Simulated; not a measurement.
**What other settings do to the phonons of WS2 monolayer (2H)**

Aim: a phonon run on WS2 monolayer (2H) at the usual settings, then tests of other inputs against it.

Program: an electronic-structure code. Level of theory: DFT PBEsol, scalar-relativistic, plane waves, PAW; PAW set soft_1. Results are calculated unless marked as measured.

### Step 1. Starting point

The cell holds 3 atoms: 1 W and 2 S. Its edges and angles: a = 3.146 Å, b = 3.146 Å, c = 30.000 Å, α = 90.0°, β = 90.0°, γ = 120.0°. It derives from WS2. Vacuum lies along c.

### Step 2. Modes at Γ

The cell comes from relaxations at this level that are not shown. The zone centre comes first: it holds the modes that light can see, as far as symmetry allows. The response to a homogeneous field gives the Born charges and the dielectric tensor, and its change with displacement the Raman tensors.

The input, input.yaml:

```yaml
crystal:
  lattice:
    - [3.1458467139, 0.0, 0.0]
    - [-1.572923357, 2.7243831707, 0.0]
    - [0.0, 0.0, 30.0]
  atoms:
    - { symbol: W, position: [0.3333333333, 0.6666666667, 0.3333333333] }
    - { symbol: S, position: [0.6666666667, 0.3333333333, 0.3855621554] }
    - { symbol: S, position: [0.6666666667, 0.3333333333, 0.2811045113] }
  periodic: [true, true, false]
kpoints:
  mp_grid: { grid: [12, 12, 1] }
hamiltonian:
  xc: pbesol
  pseudopotentials: { kind: paw, paw: { folder: soft_1 }, xc_functional: pbe }
scf:
  occupations: { method: fixed }
output:
  eigenvalues: true
phonons:
  method: dfpt
  dielectric: true
  raman: true
```

Started as:

```bash
> dft run input.yaml --threads 4 --pin off --max-ram 16384MiB --backend cpu --events-out ev --progress --plain --runs-dir out
```

Numbers of over 12 decimals in the logs are rounded to 6 here.

Log:

```text
Warning: phonons.dielectric: true without phonons.rigid_motions: the static dielectric tensor ε⁰ will be withheld (ε∞, Z* and the rows of modes are given); for a crystal or a slab, whose only rigid motions are the translations, set phonons.rigid_motions: translations
Engine: dft, aarch64-unknown-linux-gnu
Pseudopotentials: kind: paw
Pseudopotential: W, paw, valence charge 14, recommended cutoff 420 eV (normal), soft_1/W.paw
Pseudopotential: S, paw, valence charge 6, recommended cutoff 420 eV (normal), soft_1/S.paw
Functional definition: PBEsol
  exchange = pbesol_x
  correlation = pbesol_c
Crystal: 3 atoms, lattice volume = 257.115 Å³
Basis set: ecut = 420 eV, 4961 PW (Γ), exchange–correlation on 48×48×432 points (8 copies of the dense FFT grid, shifted against one another)
Bands: 17, of which v1, the nominal top of the filled ones, is band 13 counted from 1 (12 counted from 0)
Symmetry: 12 space group operations
k-points: 43 of 144 (irreducible under 2 space group operations, time reversal used)
Non-local potential: W, projectors of the file, l = 0: 3, l = 1: 2, l = 2: 2, l = 3: 1
Non-local potential: S, projectors of the file, l = 0: 2, l = 1: 2, l = 2: 1
PAW form: soft (Blöchl's): semilocal exchange-correlation on the pseudo side does not see the compensation charge
PAW frozen core: W, regenerated for the run's functional, and the local potential with it (the file was generated under x = pbe(κ = 0.804, μ = 0.219515), c = pbe(β = 0.066725))
PAW frozen core: S, regenerated for the run's functional, and the local potential with it (the file was generated under x = pbe(κ = 0.804, μ = 0.219515), c = pbe(β = 0.066725))
PAW one-centre angular grid: W, 590 points (default); XC on 64 Gauss nodes
PAW one-centre angular grid: S, 110 points (default); XC on 64 Gauss nodes
Initial density: superposition of atomic densities (neutral atoms: chi_scale 0, normalization atom)
Initial wavefunctions: pseudopotential atomic-orbital guess
Functional: x = pbesol(κ = 0.804, μ = 0.123457), c = pbesol(β = 0.046)
SCF iter   1: F=—  HF=-12030.505338 eV  |F-HF|=—  |Δ(HF+E_count)|=         —  Δρ=2.05e-2  dr2=1.27e0  ethr=3.10e-3  ⟨swp⟩=7.6  Hψ=5333  notcnv=0  defer=68
preconditioner: auto → none  [insulator: Δε(μ)=1.871 eV  Ē_g=9.132 eV  n_scr=16 (ndim 8)  ℏωp=9.8 eV  f_vac=0.759  ε∞_Penn≈2.2]
SCF iter   2: F=—  HF=-12030.094689 eV  |F-HF|=—  |Δ(HF+E_count)|=   4.11e-1  Δρ=7.95e-3  dr2=8.95e-2  ethr=3.10e-3  ⟨swp⟩=4.2  Hψ=2247  notcnv=0  defer=73
SCF iter   3: F=—  HF=-12030.074139 eV  |F-HF|=—  |Δ(HF+E_count)|=   2.05e-2  Δρ=3.54e-3  dr2=2.12e-2  ethr=3.44e-4  ⟨swp⟩=3.3  Hψ=1578  notcnv=0  defer=84
SCF iter   4: F=—  HF=-12030.085697 eV  |F-HF|=—  |Δ(HF+E_count)|=   1.16e-2  Δρ=3.19e-3  dr2=9.82e-2  ethr=8.17e-5  ⟨swp⟩=5.3  Hψ=2083  notcnv=0  defer=86  recentre
SCF iter   5: F=—  HF=-12030.069984 eV  |F-HF|=—  |Δ(HF+E_count)|=   1.57e-2  Δρ=3.48e-4  dr2=1.74e-4  ethr=8.17e-5  ⟨swp⟩=5.1  Hψ=1953  notcnv=0  defer=86
SCF iter   6: F=—  HF=-12030.069988 eV  |F-HF|=—  |Δ(HF+E_count)|=   4.10e-6  Δρ=1.14e-4  dr2=1.38e-5  ethr=6.70e-7  ⟨swp⟩=4.0  Hψ=2119  notcnv=0  defer=86
SCF iter   7: F=—  HF=-12030.069991 eV  |F-HF|=—  |Δ(HF+E_count)|=   3.48e-6  Δρ=1.92e-5  dr2=5.74e-7  ethr=5.30e-8  ⟨swp⟩=3.1  Hψ=1689  notcnv=0  defer=86
SCF iter   8: F=—  HF=-12030.069990 eV  |F-HF|=—  |Δ(HF+E_count)|=   1.80e-6  Δρ=4.99e-6  dr2=3.08e-8  ethr=2.21e-9  ⟨swp⟩=3.7  Hψ=1663  notcnv=0  defer=85
SCF iter   9: F=—  HF=-12030.069990 eV  |F-HF|=—  |Δ(HF+E_count)|=   8.68e-9  Δρ=4.23e-7  dr2=5.16e-10  ethr=1.18e-10  ⟨swp⟩=3.9  Hψ=1796  notcnv=0  defer=85
SCF iter  10: F=-12030.069990 eV  HF=-12030.069990 eV  |F-HF|=7.28e-12  |Δ(HF+E_count)|=  1.95e-10  Δρ=5.63e-8  dr2=6.53e-12  ethr=1.00e-12  ⟨swp⟩=23.3  Hψ=9682  notcnv=0
SCF 1 converged in 10 iterations: F = -12030.069990 eV  dr2 = 6.53e-12
  greatest PAW one-centre occupation: 0.999 electrons in one spin orbital (limit 2), on the W atom at site 0 (counted from 0), in its partial waves of l = 0
DFPT response loops at Γ: preconditioner auto → none (the input reference at scf.mixing.eps_inf says where Resta's filter doesn't serve); β = 0.50; Broyden in place of MSR1
── the response to a field inside a basis, on 18×18×2 k-points: an SCF that follows is theirs, and a resumed run solves both again ──
Bands: 14, of which v1, the nominal top of the filled ones, is band 13 counted from 1 (12 counted from 0)
k-points: 90
Initial density: handed on by an earlier stage of this run
Initial wavefunctions: pseudopotential atomic-orbital guess (no wavefunctions were taken with the density)
Eigensolver: Dense (90 Hₖ)
SCF iter   1: F=—  HF=-12030.064810 eV  |F-HF|=—  |Δ(HF+E_count)|=         —  Δρ=7.45e-5  dr2=2.93e-6  ethr=1.00e-1
preconditioner: auto → none  [insulator: Δε(μ)=1.973 eV  Ē_g=7.895 eV  n_scr=16 (ndim 8)  ℏωp=9.8 eV  f_vac=0.766  ε∞_Penn≈2.5]
SCF iter   2: F=—  HF=-12030.064811 eV  |F-HF|=—  |Δ(HF+E_count)|=   1.44e-6  Δρ=3.64e-5  dr2=7.64e-7  ethr=1.13e-8
SCF iter   3: F=—  HF=-12030.064812 eV  |F-HF|=—  |Δ(HF+E_count)|=   1.17e-6  Δρ=2.10e-5  dr2=4.13e-6  ethr=2.94e-9  recentre
SCF iter   4: F=—  HF=-12030.064812 eV  |F-HF|=—  |Δ(HF+E_count)|=   6.51e-7  Δρ=1.76e-6  dr2=3.87e-9  ethr=2.94e-9
SCF iter   5: F=—  HF=-12030.064812 eV  |F-HF|=—  |Δ(HF+E_count)|=   1.24e-9  Δρ=5.27e-7  dr2=3.34e-10  ethr=1.49e-11
SCF iter   6: F=-12030.064812 eV  HF=-12030.064812 eV  |F-HF|=3.64e-12  |Δ(HF+E_count)|=  1.16e-10  Δρ=5.29e-8  dr2=4.31e-12  ethr=1.28e-12
SCF 1 converged in 6 iterations: F = -12030.064812 eV  dr2 = 4.31e-12
DFPT response loops at Γ: mixed as the last ones told, above
DFPT response loops at Γ: mixed as the last ones told, above
SCF converged after 10 iterations
Free energy (F): -12030.069990 eV
Harris-Foulkes:  -12030.069990 eV  (|F-HF|=7.28e-12)
Internal energy: -12030.069990 eV  (E = F + TS)
E sigma→0 (E₀):  -12030.069990 eV
Fermi energy:    -5.738570 eV
--- Per-component energies (eV) ---
  E_band       = -623.224457
  E_kinetic    = 634.946727
  E_local      = -44842.647310  (includes V_loc(G=0)·N_el)
  E_nonlocal   = 46.826005
  E_hartree    = 22059.270700
  E_xc         = -442.734225
  E_vxc        = -397.337840  (∫ρ·V_xc dr)
  E_paw        = -9635.712499  (= ΣΔE_a)
  E_vpaw       = -183.553421  (= ΣTr[D̂ρ^β])
  E_aug_tail   = 0.000155  (compensation charges beyond the density's cutoff)
  E_ewald      = 20149.634701
  E_core_change = 0.345757  (= ΣΔE_core)
  E_smearing   = -0.000000  (= −TS)
  E_closure    = -0.000000  (closes the sum)
  Σ components = -12030.069990   (vs F -12030.069990, Δ=0.00e0)
--- Band table (eV; the first three rows and the last of 43) ---
  k-point 0: bands = [... 9 lower, -7.9207, -7.3086, -7.3086, -5.8639, -2.7482, -2.7482, -2.5709, -2.5709]
  k-point 1: bands = [... 9 lower, -8.3144, -7.4980, -7.1240, -5.9129, -2.8838, -2.8591, -2.6816, -2.5243]
  k-point 2: bands = [... 9 lower, -8.1450, -7.9376, -7.1265, -6.1594, -3.3429, -2.9193, -2.8542, -2.0140]
  k-point 42: bands = [... 9 lower, -9.3551, -9.1162, -7.6562, -6.3483, -3.2456, -2.3021, -2.2781, -0.4687]
--- Phonons (Γ-DFPT): 4 representative perturbations + reference, on 43 of 144 k-points (Σ response iterations 19) ---
  k mesh reduced under 2 symmetry operations, with k and −k counted as one. Each operation leaves every solved perturbation unchanged. A smaller set is not considered because the run solves the response to a homogeneous field
  ASR residual: 6.224e-5 → 0.000e0 eV/Å²; symmetrization residual: 1.749e-5 eV/Å²
  ASR residual per site (eV/Å²): 6.22e-5 4.09e-5 4.09e-5
  Γ frequencies (cm⁻¹): 0.00 0.00 0.00 295.32 295.32 355.58 355.58 416.22 437.89
  ε∞ (high-frequency dielectric tensor):
        3.583707     0.000000     0.000000
        0.000000     3.583707     0.000000
        0.000000     0.000000     1.170098
  α∞ (the layer's polarisability for a field applied outside it; Å, Gaussian; ε∞ is over the cell's 30.000 Å):
        6.168146     0.000000     0.000000
        0.000000     6.168146     0.000000
        0.000000     0.000000     0.406078
  ε⁰ (static dielectric tensor): not given — the deck does not say what the cell's rigid motions are, and on a molecule in a box or a wire the rigid rotations would enter the sum over the modes at Γ. For a crystal or a slab, whose only rigid motions are the translations, set phonons.rigid_motions: translations.
  Born effective charges Z* (e; rows j = field, columns β = displacement):
    site 0:
        -0.63809   -0.00000    0.00000
        -0.00000   -0.63809    0.00000
         0.00000    0.00000   -0.06029
    site 1:
         0.31904    0.00000    0.00000
         0.00000    0.31904   -0.00000
        -0.00000   -0.00000    0.03015
    site 2:
         0.31904    0.00000   -0.00000
         0.00000    0.31904    0.00000
         0.00000    0.00000    0.03015
  Z* charge neutrality: 1.132e-3 e pre-enforcement
  solved inside a basis spanned on kpoints, on 18×18×2 k-points transformed towards the longest dipole: ε∞ is read to err by 1.1e-2, Z* by 1.5e-2 e (field_mesh: kpoints solves on kpoints); Z* is corrected for what the basis lacks
  Raman tensors (in the event stream and the table raman_tensors.tsv): an entry may err by 2.7e-2 Å², one of the second-order susceptibility by 6.9e-3 pm/V (basis, points and sum rule); their sum over the sites missed zero by 3.487e-4 Å² ahead of its enforcement
  optical modes at Γ without the LO–TO term, one row a degenerate level:
      ω (cm⁻¹)  modes    IR ((D/Å)²/amu)  static Raman (Å⁴/amu)  depolarisation
        295.32      2             0.0000                 0.0118           0.750
        355.58      2             0.3952               275.8757           0.750
        416.22      1             0.0000                57.5577           0.093
        437.89      1             0.0018                 0.0000               —
```

Elapsed: 4.6 min, on 4 threads of Arm Neoverse V1, shared host; peak memory 2 GiB.

The column dr2 measures how far the density is from self-consistency, as an energy; F and HF (Harris–Foulkes) agree once it is small.

Numbers from this step:

```
gap on the k-mesh                                       : 1.937 eV
sum-rule residual before enforcement                    : 6.22e-5 eV/Å²
miss of the charge sum rule                             : 0.001132 e
estimated error of the dielectric tensor                : 0.01147
estimated error of the Born charges                     : 0.01546 e
point group                                             : -6m2
area per atom                                           : 2.857 Å²
highest optical mode at the zone centre (no LO-TO term) : 437.9 cm⁻¹
lowest optical zone-centre mode                         : 295.3 cm⁻¹
largest Born charge (third of the trace)                : -0.4455 e
```

Without the LO-TO term. Patterns of degenerate modes are one choice out of their space. The modes at Γ (shares of kinetic energy by element, %):

```
mode  frequency (cm⁻¹)  symmetry  W %  S %
   1               0.0  acoustic   74   26
   2               0.0  acoustic   74   26
   3               0.0  acoustic   74   26
   4             295.3       E''    0  100
   5             295.3       E''    0  100
   6             355.6        E'   26   74
   7             355.6        E'   26   74
   8             416.2       A1'    0  100
   9             437.9      A2''   26   74
```

Displacements in mode 4 (295.3 cm⁻¹), the largest set to 1:
```
W1   0.00  0.00  0.00
S2  -0.17  1.00  0.00
S3   0.17 -1.00  0.00
```

Displacements in mode 9 (437.9 cm⁻¹), the largest set to 1:
```
W1   0.00  0.00 -0.35
S2   0.00  0.00  1.00
S3   0.00  0.00  1.00
```

Before it was imposed, the acoustic sum rule was missed by 6.2e-5 eV/Å² and the charge sum rule by 0.0011 e. Small misses are needed for a sound result but don't prove that mesh and cutoff are converged. The lowest optical mode is real, 295 cm⁻¹.

### Step 3. Phonons on a q mesh

Stability and thermal properties need the whole zone. Linear response on a 6×6×1 q mesh gives force constants as far as a supercell of that size would, and the tensors from the zone-centre run are typed in so that the long-range dipole term is interpolated apart.

input.yaml, the sections that differ from step 2:

```yaml
phonons:
  method: dfpt
  qmesh: [6, 6, 1]
  temperatures: { t_max: 1000, t_step: 50 }
  qpath:
    path:
      - [0.0, 0.0, 0.0]
      - [0.5, 0.0, 0.0]
      - [0.33333333, 0.33333333, 0.0]
      - [0.0, 0.0, 0.0]
    npoints: 10
  isolated: true
  non_analytic_term:
    high_frequency_dielectric_tensor: [[3.5837, 0.0, 0.0], [0.0, 3.5837, 0.0], [0.0, 0.0, 1.1701]]
    born_effective_charges:
      - { species: W, tensor: [[-0.6381, 0.0, 0.0], [0.0, -0.6381, 0.0], [0.0, 0.0, -0.0603]] }
      - { species: S, tensor: [[0.319, 0.0, 0.0], [0.0, 0.319, 0.0], [0.0, 0.0, 0.0301]] }
      - { species: S, tensor: [[0.319, 0.0, 0.0], [0.0, 0.319, 0.0], [0.0, 0.0, 0.0301]] }
    source: "zone-centre run at this cell"
# crystal, kpoints, hamiltonian, scf, output: as in step 2
```

Log:

```text
Warning: phonons: the dynamical matrix that this run interpolates holds no multipole term above the dipole-dipole one, and a site of this crystal is no centre of inversion, so its interpolated transverse optical and acoustic branches and sound speeds can stay off near Gamma, and the density of states and the thermodynamics with them. What a run solves at a wave vector of phonons.qpoints, Gamma apart, where the deck admits one, is free of this, and under fd what a larger phonons.supercell samples
[...]
Crystal: 3 atoms, lattice volume = 257.115 Å³
Basis set: ecut = 420 eV, 4961 PW (Γ), exchange–correlation on 48×48×432 points (8 copies of the dense FFT grid, shifted against one another)
Bands: 17, of which v1, the nominal top of the filled ones, is band 13 counted from 1 (12 counted from 0)
Symmetry: 12 space group operations
k-points: 19 of 144 (time reversal used)
[...]
SCF iter   1: F=—  HF=-12030.505422 eV  |F-HF|=—  |Δ(HF+E_count)|=         —  Δρ=2.05e-2  dr2=1.27e0  ethr=3.10e-3  ⟨swp⟩=7.7  Hψ=2356  notcnv=0  defer=29
[...]
SCF iter  10: F=-12030.069990 eV  HF=-12030.069990 eV  |F-HF|=1.27e-11  |Δ(HF+E_count)|=  4.15e-10  Δρ=4.57e-8  dr2=4.86e-12  ethr=1.00e-12  ⟨swp⟩=19.7  Hψ=4293  notcnv=0
SCF 1 converged in 10 iterations: F = -12030.069990 eV  dr2 = 4.86e-12
[...]
NSCF: frozen V_eff on 19 k-points
[...]
DFPT response loops at q = (0, 0, 0) (fractional): preconditioner auto → none (the input reference at scf.mixing.eps_inf says where Resta's filter doesn't serve); β = 0.50; Broyden in place of MSR1
[...]
SCF converged after 10 iterations
Free energy (F): -12030.069990 eV
[...]
Internal energy: -12030.069990 eV  (E = F + TS)
E sigma→0 (E₀):  -12030.069990 eV
Fermi energy:    -5.738570 eV
[...]
--- Band table (eV; the first three rows and the last of 19) ---
  k-point 0: bands = [... 9 lower, -7.9207, -7.3086, -7.3086, -5.8639, -2.7482, -2.7482, -2.5709, -2.5709]
  k-point 1: bands = [... 9 lower, -8.3144, -7.4980, -7.1240, -5.9129, -2.8838, -2.8591, -2.6816, -2.5243]
  k-point 2: bands = [... 9 lower, -8.1450, -7.9376, -7.1265, -6.1594, -3.3429, -2.9193, -2.8542, -2.0140]
  k-point 18: bands = [... 9 lower, -9.6374, -9.0471, -8.1388, -5.7386, -3.8016, -2.4333, -1.5714, 0.0307]
--- Phonons (Γ-DFPT): 4 representative perturbations + reference (Σ response iterations 17) ---
  ASR residual: 1.591e-5 → 0.000e0 eV/Å²; symmetrization residual: 3.828e-6 eV/Å²
  ASR residual per site (eV/Å²): 1.59e-5 1.11e-5 1.11e-5
  Γ frequencies (cm⁻¹): 0.00 0.00 0.00 295.32 295.32 355.58 355.58 416.22 437.89
--- Phonons (arbitrary-q DFPT): 7 irreducible q on the 6×6×1 mesh ---
  q = [0.0000, 0.0000, 0.0000] (star 1, of the zone-centre solve; hermiticity 2.28e-7, symmetrization 1.55e-11): -0.00 0.00 0.00 295.32 295.32 355.58 355.58 416.22 437.89
  q = [0.0000, 0.1667, 0.0000] (star 6, 6 solved perturbations on 78 of 144 k-point pairs; hermiticity 4.24e-7, symmetrization 7.11e-11): 39.18 69.46 106.33 303.27 316.85 352.34 354.57 412.31 417.12
[...]
q = [0.1667, 0.1667, 0.0000] (star 6, 4 solved perturbations in 444 linear systems a pass and spin channel, the states on 144 of 144 k-point pairs; hermiticity 3.10e-7, symmetrization 7.20e-11): 89.55 118.46 149.01 316.03 339.44 348.49 354.79 386.55 407.49
[...]
sum rule: each row above includes the acoustic sum rule's correction from the zone centre's row sums; it moved no ω² by more than (0.31 cm⁻¹)²
  mesh force constants: q→R imaginary residual 7.78e-19; ASR residual 1.591e-5 → 0.000e0 eV/Å²; symmetrization residual 2.132e-14 eV/Å²
  interpolated dispersion: 31 rows × 9 modes
  density of states and harmonic sums: on the 24×24×1 q-mesh, interpolated from the force constants of a 6×6×1 supercell (with the dipole–dipole term of supplied tensors)
  largest difference from the sums on the solved wave vectors: F 2.72e-2 eV, S 3.39e-5 and C_V 6.73e-6 eV/K
  zero-point energy: 0.156702 eV/cell   skipped modes (ω ≤ 0): 3   left out of the sums: 5.79e-4 of the cell's modes: C_V's classical limit lies that fraction below 3 k_B per atom; for a crystal, a wire or a layer, F and S can be off by more, and a phonons.interpolated_qmesh denser along its periods is the remedy for the sampling
```

The job ended after 6.7 min (4 threads; peak memory 1.7 GiB; 26 min of CPU time).

Numbers from this step:

```
sum-rule residual before enforcement                       : 1.59e-5 eV/Å²
lowest frequency on the path                               : 0 cm⁻¹
highest frequency on the path or at a solved wavevector    : 437.9 cm⁻¹
mean frequency                                             : 281 cm⁻¹
lowest mode on the q mesh (acoustic modes at Γ apart)      : 39.18 cm⁻¹
zero-point energy per atom                                 : 52.23 meV
heat capacity at 300 K                                     : 21.09 J/(mol atoms K)
vibrational entropy at 300 K                               : 22.99 J/(mol atoms K)
edges of the widest gap between branches, on path and mesh : 183.6, 295.3 cm⁻¹
```

Frequencies (cm⁻¹) solved at each irreducible wavevector; negative means imaginary. Frequencies by wavevector, by row:

```
q in reciprocal lattice units  star  mode 1  mode 2  mode 3  mode 4  mode 5  mode 6  mode 7  mode 8  mode 9
                        0 0 0     1       0       0       0   295.3   295.3   355.6   355.6   416.2   437.9
                   0 0.1667 0     6    39.2    69.5   106.3   303.3   316.9   352.3   354.6   412.3   417.1
                   0 0.3333 0     6   108.7   116.2   165.2   315.6   345.3   347.4   358.8   376.5   407.5
                     0 -0.5 0     3   130.1   141.7   177.6   320.6   342.4   347.1   366.4   368.7   404.8
              0.1667 0.1667 0     6    89.5   118.5     149     316   339.4   348.5   354.8   386.6   407.5
              0.1667 0.3333 0    12     136   144.7   170.4   330.5   347.3   347.9   360.4   364.6   400.1
              0.3333 0.3333 0     2   143.9   147.1   183.6   337.3   349.2     352   357.1   361.3   392.4
```

Symmetry leaves 7 wavevectors to solve. The lowest mode among them, the acoustic zeros apart, lies at q = (0, 0.167, 0) and is real, 39.2 cm⁻¹.

### Step 4. Test: finite displacements in the unit cell alone

The change under test: finite displacements in the unit cell alone. Against the base run the input also has no typed dielectric and Born tensors and a cap on SCF iterations.

This step: DFT PBEsol, scalar-relativistic, plane waves, PAW.

input.yaml, the sections that differ from step 3:

```yaml
scf:
  occupations: { method: fixed }
  max_iter: 60
phonons:
  method: fd
# crystal, kpoints, hamiltonian, output: as in step 3
```

Log:

```text
Error: invalid value for `phonons.supercell`: required by the finite-displacement method on a deck with neither qmesh nor qpoints — the diagonal repeat sets the real-space truncation of the force constants; set supercell: [n1, n2, n3], or qmesh: [n1, n2, n3] to solve the wavevectors of that mesh each in its own smallest supercell, or method: dfpt for the supercell-free response
```

Run time: 0.03 s. Hardware: 4 threads; peak memory 0.033 GiB.

The program refused the input before any cycle.

The program's message: “Error: invalid value for `phonons.supercell`: required by the finite-displacement method on a deck with neither qmesh nor qpoints — the diagonal repeat sets the real-space truncation of the force cons …”

The fault put into the input: finite displacements without a supercell.

[end of part 1 of 2]

[Logs are printed without paths, hosts, clocks, repeated set-up lines and the standing remarks that a program may print on its own settings, such as how far it seeks lower states.]

[Hosts, paths, dates, database ids (printed as entryN), source tags and the programs' standing remarks are cut or masked in the printed files.]
